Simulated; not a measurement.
# The 1T-VSe2 monolayer between two gates

Aim: charge, voltage and capacitance of the 1T-VSe2 monolayer in a field-effect set-up.

Method: plane-wave DFT, PBE-D3(BJ), built-in PAW.

This is a report of a sequence of runs, with most program output left out.

### Step 1. The starting structure

The cell holds 3 atoms: 2 Se and 1 V. Cell: a = 3.330 Å, b = 3.330 Å, c = 37.992 Å, α = 90.0°, β = 90.0°, γ = 120.0°. Vacuum lies along c.

### Step 2. Relaxing the slab

The starting cell is a guess, so the in-plane lattice and the atoms are relaxed first, with the slab cut off from its images along the normal.

Input file input.yaml:

```yaml
crystal:
  lattice:
    - [3.33, 0.0, 0.0]
    - [-1.665, 2.8838645946, 0.0]
    - [0.0, 0.0, 37.9917668892]
  atoms:
    - { symbol: Se, position: [0.6666666667, 0.3333333333, 0.4540457423] }
    - { symbol: V, position: [0.0, 0.0, 0.5], spin: 1.0 }
    - { symbol: Se, position: [0.3333333333, 0.6666666667, 0.5459542577] }
  periodic: [true, true, false]
magnetization:
  spin_polarized: true
kpoints:
  mp_grid: { grid: [12, 12, 1] }
hamiltonian:
  xc: pbe
  dispersion: d3bj
scf:
  occupations: { method: fermi_dirac, width: 0.05 }
  convergence: { dr2_threshold: 1.0e-09 }
relax:
  f_tol: 0.004
  max_steps: 90
  cell: {}
output:
  write_potential: true
  write_density: true
  volumetric_format: npy
```

Run with:

```sh
> dft run input.yaml --threads 4 --pin off --max-ram 12288MiB --backend cpu --events-out ev --progress --plain --runs-dir out
```

It took 40 s on 4 threads of Arm Neoverse V1, shared host; peak memory 0.9 GiB.

Relaxation path:

| step | energy less that of the first step (eV) | largest force component (eV/Å) | volume (Å³) |
| --- | --- | --- | --- |
| 1 | 0.0000 | 1.7549 | 364.85 |
| 2 | -0.3192 | 0.3328 | 362.71 |
| 3 | -0.3310 | 0.0657 | 358.96 |
| 4 | -0.3324 | 0.0189 | 356.71 |
| 5 | -0.3327 | 0.0007 | 355.14 |
| 6* | -0.3324 | 0.0008 | 355.14 |

Relaxation steps marked * repeat the geometry before them on a plane-wave basis chosen anew for their cell, so energy and pressure can jump there.

The run keeps the 12 symmetry operations that it works with, so distortions that break them were not tested.

| cell as run | before | after | change |
| --- | --- | --- | --- |
| a (Å) | 3.330 | 3.285 | -1.3 % |
| b (Å) | 3.330 | 3.285 | -1.3 % |

The atoms that moved most (Å, along periodic axes as changes of fractional coordinates times the final cell, across vacuum about the mean position):

| atom | dx | dy | dz | length |
| --- | --- | --- | --- | --- |
| Se1 | 0.000 | 0.000 | 0.157 | 0.157 |
| Se3 | 0.000 | 0.000 | -0.157 | 0.157 |

The relaxed structure:

```cif
data_structure
_symmetry_space_group_name_H-M 'P 1'
_symmetry_Int_Tables_number 1
_cell_length_a 3.2854
_cell_length_b 3.2854
_cell_length_c 37.9918
_cell_angle_alpha 90.000
_cell_angle_beta 90.000
_cell_angle_gamma 120.000
_cell_volume 355.14
loop_
_atom_site_label
_atom_site_type_symbol
_atom_site_fract_x
_atom_site_fract_y
_atom_site_fract_z
_atom_site_occupancy
Se1 Se 0.66667 0.33333 0.45818 1
V2 V 0.00000 0.00000 0.50000 1
Se3 Se 0.33333 0.66667 0.54182 1
```

This step gave:

- energy at zero smearing: -13853.6191 eV
- total moment: 0.4224 μB
- site moments: -0.02648, 0.4136, -0.02648 μB

Site moment by atom:

| atom | site moment (μB) |
| --- | --- |
| Se1 | -0.026 |
| V2 | 0.414 |
| Se3 | -0.026 |

The lattice constant a goes from 3.330 to 3.285 Å.

### Step 3. Gated layer, added electrons 0

The slab is cut off from its images along the normal. A charged sheet stands for each gate, the layer takes the opposite charge, and a barrier ahead of the sheet keeps electrons from leaking to it. The uncharged case sets the zero; a dense mesh is needed because few carriers fill a small part of the zone.

The cell differs from the one that the last finished run ended in (c 37.992 → 36.678 Å).

Input file input.yaml:

```yaml
crystal:
  lattice:
    - [3.2854127638, 0.0, 0.0]
    - [-1.6427063819, 2.8452509154, 0.0]
    - [0.0, 0.0, 36.6778718319]
  atoms:
    - { symbol: Se, position: [0.6666666667, 0.3333333333, 0.4566786229], spin: -0.03 }
    - { symbol: V, position: [0.0, 0.0, 0.5], spin: 0.41 }
    - { symbol: Se, position: [0.3333333333, 0.6666666667, 0.5433213771], spin: -0.03 }
  periodic: [true, true, false]
  symmetry: { detect: true }
magnetization:
  spin_polarized: true
kpoints:
  mp_grid: { grid: [48, 48, 1] }
  band_path:
    path: [[0, 0, 0], [0.5, 0, 0], [0.33333333, 0.33333333, 0], [0, 0, 0]]
    npoints: 16
hamiltonian:
  xc: pbe
  dispersion: d3bj
scf:
  occupations: { method: fermi_dirac, width: 0.02585 }
  convergence: { dr2_threshold: 1.0e-10 }
output:
  forces: true
  eigenvalues: true
  dos: { projected: true, e_range: [-3, 3], de: 0.01 }
  write_potential: true
  write_density: true
  volumetric_format: npy
  elf: true
external_charges:
  - { charge: 0, barrier: 10, axis: 3, height: 22.428, sigma: 0.25 }
  - { charge: 0, barrier: 10, axis: 3, height: 14.25, sigma: 0.25 }
```

It took 3.1 min on 4 threads; peak memory 2.9 GiB.

This step gave:

- energy at zero smearing: -13853.5375 eV
- total moment: 0.5294 μB
- site moments: -0.02840, 0.5077, -0.02840 μB
- potential beyond the upper barrier and gate, less the barrier, from the Fermi level: 4.655 eV

Running mean over a fixed 2.8 Å (it still follows the layers) of the planar mean; beyond a gate it holds the 10 eV model barrier. Electron's electrostatic potential energy less the Fermi level against z:

z (Å), electron's electrostatic potential energy less the Fermi level (eV) and a bar from the least value:
```
        4       14.7 ##############################
        5       14.7 ##############################
        6       14.7 ##############################
        7       14.7 ##############################
        8       14.7 ##############################
        9       14.7 ##############################
       10       14.7 ##############################
       11       14.7 ##############################
       12       14.7 ##############################
       13       14.0 #############################
       14       10.5 ########################
       15        5.3 #################
       16       -0.5 #########
       17       -4.7 ###
       18       -6.7 
       19       -6.5 
       20       -3.3 #####
       21        0.9 ###########
       22        7.3 ####################
       23       11.7 ##########################
       24       14.5 ##############################
       25       14.7 ##############################
       26       14.7 ##############################
       27       14.7 ##############################
       28       14.7 ##############################
       29       14.7 ##############################
       30       14.7 ##############################
       31       14.7 ##############################
       32       14.7 ##############################
       33       14.7 ##############################
```

The density of states has structure finer than the step of the table below, so its rows give means over 0.1 eV, whole bins alone (the curve runs from -3 to 1.99 eV). Peaks (eV: height): total -2.23: 6.52, -2.07: 6.66, 0.67: 5.77, 0.76: 6.98, 1.00: 13.2, 1.20: 9.10, 1.57: 5.57; up -2.23: 4.60, -0.31: 4.76, 0.67: 5.32, 0.76: 6.58, 1.00: 11.6; down -2.31: 3.62, -2.07: 5.50, 0.23: 3.13, 1.20: 9.05, 1.41: 3.68, 1.57: 5.57.

Table of density of states by energy, zero at the Fermi level; means over each step; values in states/eV a cell:

| energy (eV) | total | up | down |
| --- | --- | --- | --- |
| -2.9 | 3.14 | 1.84 | 1.29 |
| -2.8 | 3.36 | 1.55 | 1.80 |
| -2.7 | 3.12 | 1.61 | 1.51 |
| -2.6 | 3.47 | 1.88 | 1.59 |
| -2.5 | 3.47 | 1.69 | 1.78 |
| -2.4 | 4.23 | 2.32 | 1.91 |
| -2.3 | 5.06 | 2.43 | 2.63 |
| -2.2 | 4.56 | 2.70 | 1.86 |
| -2.1 | 4.07 | 1.21 | 2.86 |
| -2.0 | 2.40 | 1.10 | 1.30 |
| -1.9 | 2.18 | 1.08 | 1.10 |
| -1.8 | 2.20 | 1.12 | 1.07 |
| -1.7 | 2.53 | 1.41 | 1.12 |
| -1.6 | 2.47 | 0.986 | 1.48 |
| -1.5 | 1.90 | 0.888 | 1.01 |
| -1.4 | 1.28 | 0.651 | 0.628 |
| -1.3 | 1.19 | 0.650 | 0.540 |
| -1.2 | 1.26 | 0.710 | 0.553 |
| -1.1 | 1.51 | 0.908 | 0.597 |
| -1.0 | 1.44 | 0.728 | 0.710 |
| -0.9 | 1.31 | 0.546 | 0.764 |
| -0.8 | 1.13 | 0.730 | 0.404 |
| -0.7 | 1.08 | 0.754 | 0.324 |
| -0.6 | 1.17 | 0.852 | 0.313 |
| -0.5 | 1.54 | 1.02 | 0.519 |
| -0.4 | 2.01 | 1.45 | 0.568 |
| -0.3 | 2.82 | 2.20 | 0.622 |
| -0.2 | 1.50 | 0.819 | 0.681 |
| -0.1 | 1.46 | 0.704 | 0.759 |
| 0.0 | 1.51 | 0.631 | 0.875 |
| 0.1 | 1.67 | 0.568 | 1.10 |
| 0.2 | 2.43 | 0.505 | 1.93 |
| 0.3 | 1.35 | 0.432 | 0.920 |
| 0.4 | 0.990 | 0.322 | 0.668 |
| 0.5 | 1.14 | 0.570 | 0.572 |
| 0.6 | 3.29 | 2.79 | 0.500 |
| 0.7 | 4.38 | 3.95 | 0.434 |
| 0.8 | 3.61 | 3.24 | 0.366 |
| 0.9 | 2.88 | 1.94 | 0.941 |
| 1.0 | 7.60 | 5.71 | 1.89 |
| 1.1 | 4.35 | 1.54 | 2.81 |
| 1.2 | 5.07 | 0.450 | 4.62 |
| 1.3 | 1.61 | 0 | 1.61 |
| 1.4 | 2.19 | 0 | 2.19 |
| 1.5 | 2.49 | 0 | 2.49 |
| 1.6 | 2.95 | 0 | 2.95 |
| 1.7 | 0.598 | 0 | 0.598 |
| 1.8 | 0.618 | 0.618 | 0 |
| 1.9 | 0.764 | 0.764 | 0 |

Projected DOS per atom over height of the atomic layer and energy from the Fermi level. Layers: Se V Se from below.

Ten even steps from '_' (0.10 states/eV) to '@' (3.89 states/eV), each cell a mean:
```
______
__==__
__--__
..##..
..@@..
__##__
__--__
__--__
__--__
__::__
__==__
__..__
__..__
__..__
______
..__..
::..::
::::::
------
--::--
::::::
::::::
```
Columns: height of the atomic layer (Å) from 16.8 to 19.9; rows upwards: energy from the Fermi level (eV) from -2.98 to 1.97.

Projected DOS per atom, spin up over height of the atomic layer and energy from the Fermi level. Layers: Se V Se from below.

Values in states/eV, 22 rows by 3 columns, each cell a mean:
```
0.12 0.44 0.12
0.01 0.03 0.01
0.00 0.00 0.00
0.21 0.18 0.21
0.42 2.80 0.42
0.44 2.55 0.44
0.16 0.90 0.16
0.05 0.33 0.05
0.08 0.43 0.08
0.10 0.61 0.10
0.16 1.33 0.16
0.13 0.57 0.13
0.14 0.35 0.14
0.21 0.39 0.21
0.20 0.24 0.20
0.34 0.21 0.34
0.46 0.30 0.46
0.40 0.29 0.40
0.67 0.87 0.67
0.75 0.59 0.75
0.54 0.61 0.54
0.54 0.56 0.54
```
Columns: height of the atomic layer (Å) from 16.8 to 19.9; rows upwards: energy from the Fermi level (eV) from -2.98 to 1.97.

Projected DOS per atom, spin down over height of the atomic layer and energy from the Fermi level. Layers: Se V Se from below.

Values in states/eV, 22 rows by 3 columns, each cell a mean:
```
0.00 0.00 0.00
0.10 1.70 0.10
0.23 1.59 0.23
0.39 2.59 0.39
0.27 1.09 0.27
0.04 0.31 0.04
0.06 0.43 0.06
0.11 1.10 0.11
0.11 0.81 0.11
0.09 0.51 0.09
0.09 0.39 0.09
0.08 0.19 0.08
0.19 0.19 0.19
0.22 0.17 0.22
0.21 0.13 0.21
0.47 0.19 0.47
0.43 0.22 0.43
0.54 0.57 0.54
0.74 0.62 0.74
0.72 0.54 0.72
0.54 0.48 0.54
0.49 0.43 0.49
```
Columns: height of the atomic layer (Å) from 16.8 to 19.9; rows upwards: energy from the Fermi level (eV) from -2.98 to 1.97.

Deep bands are left out, so band numbers here count from the lowest band kept and differ from the log's. Electronic bands along the path, in eV, zero at the Fermi level; # counts the bands kept:

| point | up #5 | up #6 | up #7 | up #8 | down #5 | down #6 | down #7 | down #8 |
| --- | --- | --- | --- | --- | --- | --- | --- | --- |
| Γ | -0.32 | -0.32 | -0.29 | 1.05 | 0.22 | 0.22 | 0.26 | 1.00 |
| halfway | -1.65 | -1.01 | -0.64 | 0.78 | -1.64 | -0.78 | -0.14 | 1.25 |
| M | -2.39 | -1.04 | -0.87 | 0.63 | -2.37 | -0.89 | -0.58 | 1.19 |
| halfway | -2.69 | -2.48 | -0.01 | 0.72 | -2.62 | -2.43 | 0.39 | 1.26 |
| K | -2.82 | -2.82 | 0.61 | 0.62 | -2.74 | -2.74 | 1.12 | 1.12 |
| halfway | -2.29 | -1.46 | -0.19 | 0.62 | -2.18 | -1.40 | 0.35 | 0.93 |
| Γ | -0.32 | -0.32 | -0.29 | 1.05 | 0.22 | 0.22 | 0.26 | 1.00 |

Site moment by atom:

| atom | site moment (μB) |
| --- | --- |
| Se1 | -0.028 |
| V2 | 0.508 |
| Se3 | -0.028 |

Force by atom:

| atom | x (eV/Å) | y (eV/Å) | z (eV/Å) | size |
| --- | --- | --- | --- | --- |
| Se1 | 0.000 | 0.000 | 0.119 | 0.119 |
| V2 | 0.000 | 0.000 | 0.000 | 0.000 |
| Se3 | 0.000 | 0.000 | -0.119 | 0.119 |

Spin density in the ca plane at fractional y = 0.000, with atoms of V within 0.2 Å of it.

Ten even steps from '0' (-0.01 e/Å³) to '9' (0.61 e/Å³), each cell a mean:
```
00000000000000000000001375200000000000000000
00000000000000000000000121000000000000000000
00000000000000000000000000000000000000000000
00000000000000000000000000000000000000000000
00000000000000000000000000000000000000000000
00000000000000000000000000000000000000000000
00000000000000000000000010000000000000000000
00000000000000000000001243100000000000000000
00000000000000000000002597310000000000000000
```
Columns run along c (16.0 Å, from fractional 0.26 to 0.70 of the cell), rows up along a (3.3 Å). Atoms in or near the plane, at fractional coordinates: V at (0.50, 0.00).

Electrostatic potential energy in the ca plane at fractional y = 0.000, with atoms of V within 0.2 Å of it. With pseudopotentials it is smooth inside the atoms' cores, unlike the true potential.

Ten even steps from '0' (-30 eV) to '9' (10 eV), each cell a mean:
```
99999999999998777777651000046777777899999999
99999999999998777776664100256667777899999999
99999999999998777765555434555566777899999999
99999999999998777664346666654456777899999999
99999999999998777664346666653356777899999999
99999999999998777765455555555556777899999999
99999999999998777766665211456667777899999999
99999999999998777777652000156677777899999999
99999999999998777777651000046777777899999999
```
Columns run along c (16.0 Å, from fractional 0.26 to 0.70 of the cell; values clipped at the 3rd and 97th percentile), rows up along a (3.3 Å). Atoms in or near the plane, at fractional coordinates: V at (0.50, 0.00).

Valence density in the ca plane at fractional y = 0.000, with atoms of V within 0.2 Å of it. It is the smooth field of the valence electrons, not physical close to the nuclei.

Ten steps, logarithmic in the rise over the least value, from '0' (0 e/Å³) to '9' (15 e/Å³), each cell a mean:
```
00000000000000000001124798521100000000000000
00000000000000000011223565322110000000000000
00000000000000000012222222222221000000000000
00000000000000000122332211223321000000000000
00000000000000000123332211223321000000000000
00000000000000000112322222223221000000000000
00000000000000000011222344222211000000000000
00000000000000000001123687521110000000000000
00000000000000000001124899621100000000000000
```
Columns run along c (16.0 Å, from fractional 0.26 to 0.70 of the cell), rows up along a (3.3 Å). Atoms in or near the plane, at fractional coordinates: V at (0.50, 0.00).

There is no gap.

### Step 4. Gated layer, added electrons -1×10¹³ per cm²

Edit input.yaml of step 3 so:

```diff
@@ -13,2 +13,3 @@
   spin_polarized: true
+total_charge: 0.009348
 kpoints:
@@ -27,3 +28,2 @@
   eigenvalues: true
-  dos: { projected: true, e_range: [-3, 3], de: 0.01 }
   write_potential: true
@@ -31,5 +31,6 @@
   volumetric_format: npy
-  elf: true
 external_charges:
   - { charge: 0, barrier: 10, axis: 3, height: 22.428, sigma: 0.25 }
+  - { charge: -0.004674, axis: 3, height: 23.928, sigma: 0.33 }
   - { charge: 0, barrier: 10, axis: 3, height: 14.25, sigma: 0.25 }
+  - { charge: -0.004674, axis: 3, height: 12.75, sigma: 0.33 }
```

Elapsed: 3 min, on 4 threads; peak memory 2.9 GiB; 12 min of CPU time.

This step gave:

| Property | Result |
| --- | --- |
| energy at zero smearing | -13853.4928 eV |
| total moment | 0.5330 μB |
| site moments | -0.02861, 0.5113, -0.02861 μB |
| potential beyond the upper barrier and gate, less the barrier, from the Fermi level | 4.927 eV |

Deep bands are left out, so band numbers here count from the lowest band kept and differ from the log's. The electronic bands at the labelled points (eV, zero at the Fermi level; # counts the bands kept):

| point | up #5 | up #6 | up #7 | up #8 | down #5 | down #6 | down #7 | down #8 |
| --- | --- | --- | --- | --- | --- | --- | --- | --- |
| Γ | -0.32 | -0.32 | -0.28 | 1.06 | 0.23 | 0.23 | 0.27 | 1.01 |
| halfway | -1.63 | -1.01 | -0.64 | 0.78 | -1.62 | -0.78 | -0.14 | 1.26 |
| M | -2.37 | -1.03 | -0.86 | 0.63 | -2.35 | -0.88 | -0.58 | 1.20 |
| halfway | -2.68 | -2.47 | -0.01 | 0.72 | -2.61 | -2.42 | 0.40 | 1.26 |
| K | -2.81 | -2.81 | 0.61 | 0.63 | -2.73 | -2.73 | 1.12 | 1.12 |
| halfway | -2.28 | -1.45 | -0.19 | 0.63 | -2.17 | -1.39 | 0.36 | 0.94 |
| Γ | -0.32 | -0.32 | -0.28 | 1.06 | 0.23 | 0.23 | 0.27 | 1.01 |

Force by atom:

| atom | x (eV/Å) | y (eV/Å) | z (eV/Å) | size |
| --- | --- | --- | --- | --- |
| Se1 | 0.000 | 0.000 | 0.114 | 0.114 |
| V2 | 0.000 | 0.000 | 0.000 | 0.000 |
| Se3 | 0.000 | 0.000 | -0.114 | 0.114 |

Against the uncharged case this takes -0.27 V.

### Step 5. Gated layer, added electrons -2×10¹³ per cm²

Edit input.yaml of step 4 so:

```diff
@@ -13,3 +13,3 @@
   spin_polarized: true
-total_charge: 0.009348
+total_charge: 0.018696
 kpoints:
@@ -33,4 +33,4 @@
   - { charge: 0, barrier: 10, axis: 3, height: 22.428, sigma: 0.25 }
-  - { charge: -0.004674, axis: 3, height: 23.928, sigma: 0.33 }
+  - { charge: -0.009348, axis: 3, height: 23.928, sigma: 0.33 }
   - { charge: 0, barrier: 10, axis: 3, height: 14.25, sigma: 0.25 }
-  - { charge: -0.004674, axis: 3, height: 12.75, sigma: 0.33 }
+  - { charge: -0.009348, axis: 3, height: 12.75, sigma: 0.33 }
```

Wall time 3 min (4 threads); peak memory 2.9 GiB; 12 min of CPU time.

Against the uncharged case this takes -0.55 V.

### Step 6. Gated layer, added electrons -4×10¹³ per cm²

Edit input.yaml of step 5 so:

```diff
@@ -13,3 +13,3 @@
   spin_polarized: true
-total_charge: 0.018696
+total_charge: 0.037392
 kpoints:
@@ -33,4 +33,4 @@
   - { charge: 0, barrier: 10, axis: 3, height: 22.428, sigma: 0.25 }
-  - { charge: -0.009348, axis: 3, height: 23.928, sigma: 0.33 }
+  - { charge: -0.018696, axis: 3, height: 23.928, sigma: 0.33 }
   - { charge: 0, barrier: 10, axis: 3, height: 14.25, sigma: 0.25 }
-  - { charge: -0.009348, axis: 3, height: 12.75, sigma: 0.33 }
+  - { charge: -0.018696, axis: 3, height: 12.75, sigma: 0.33 }
```

Wall time 3.1 min (4 threads); peak memory 2.9 GiB.

Against the uncharged case this takes -1.09 V.

### Step 7. Gated layer, added electrons -7×10¹³ per cm²

Edit input.yaml of step 6 so:

```diff
@@ -13,3 +13,3 @@
   spin_polarized: true
-total_charge: 0.037392
+total_charge: 0.065434
 kpoints:
@@ -33,4 +33,4 @@
   - { charge: 0, barrier: 10, axis: 3, height: 22.428, sigma: 0.25 }
-  - { charge: -0.018696, axis: 3, height: 23.928, sigma: 0.33 }
+  - { charge: -0.032717, axis: 3, height: 23.928, sigma: 0.33 }
   - { charge: 0, barrier: 10, axis: 3, height: 14.25, sigma: 0.25 }
-  - { charge: -0.018696, axis: 3, height: 12.75, sigma: 0.33 }
+  - { charge: -0.032717, axis: 3, height: 12.75, sigma: 0.33 }
```

Elapsed: 3.1 min, on 4 threads; peak memory 2.9 GiB; 12 min of CPU time.

Deep bands are left out, so band numbers here count from the lowest band kept and differ from the log's. Electronic bands along the path, in eV, zero at the Fermi level; # counts the bands kept:

| point | up #5 | up #6 | up #7 | up #8 | down #5 | down #6 | down #7 | down #8 |
| --- | --- | --- | --- | --- | --- | --- | --- | --- |
| Γ | -0.32 | -0.32 | -0.24 | 1.11 | 0.26 | 0.26 | 0.33 | 1.06 |
| halfway | -1.54 | -0.98 | -0.62 | 0.82 | -1.53 | -0.74 | -0.09 | 1.31 |
| M | -2.29 | -1.00 | -0.82 | 0.63 | -2.26 | -0.84 | -0.53 | 1.23 |
| halfway | -2.63 | -2.39 | 0.02 | 0.74 | -2.55 | -2.34 | 0.45 | 1.30 |
| K | -2.74 | -2.74 | 0.62 | 0.65 | -2.66 | -2.66 | 1.17 | 1.17 |
| halfway | -2.25 | -1.38 | -0.16 | 0.67 | -2.13 | -1.32 | 0.40 | 1.00 |
| Γ | -0.32 | -0.32 | -0.24 | 1.11 | 0.26 | 0.26 | 0.33 | 1.06 |

Against the uncharged case this takes -1.92 V.

### Step 8. Gated layer, added electrons -11×10¹³ per cm²

Edit input.yaml of step 7 so:

```diff
@@ -13,3 +13,3 @@
   spin_polarized: true
-total_charge: 0.065434
+total_charge: 0.102826
 kpoints:
@@ -33,4 +33,4 @@
   - { charge: 0, barrier: 10, axis: 3, height: 22.428, sigma: 0.25 }
-  - { charge: -0.032717, axis: 3, height: 23.928, sigma: 0.33 }
+  - { charge: -0.051413, axis: 3, height: 23.928, sigma: 0.33 }
   - { charge: 0, barrier: 10, axis: 3, height: 14.25, sigma: 0.25 }
-  - { charge: -0.032717, axis: 3, height: 12.75, sigma: 0.33 }
+  - { charge: -0.051413, axis: 3, height: 12.75, sigma: 0.33 }
```

It took 3.1 min on 4 threads; peak memory 2.9 GiB; 12 min of CPU time.

Against the uncharged case this takes -3.02 V.

[end of part 1 of 2]

[Logs are printed without paths, hosts, clocks, repeated set-up lines and the standing remarks that a program may print on its own settings, such as how far it seeks lower states.]

[Hosts, paths, dates, database ids (printed as entryN), source tags and the programs' standing remarks are cut or masked in the printed files.]

[Maps of the electrostatic potential energy from the program leave out the sawtooth potential of an applied field or a dipole correction, so their vacuum need not be flat; planar profiles and work functions include it.]

[The density of states shown here was stored with 400 of the rows of the run's finer table, so its peaks can read low, often by over a quarter, or be missed, and its means over a window can be off by a tenth or more.]
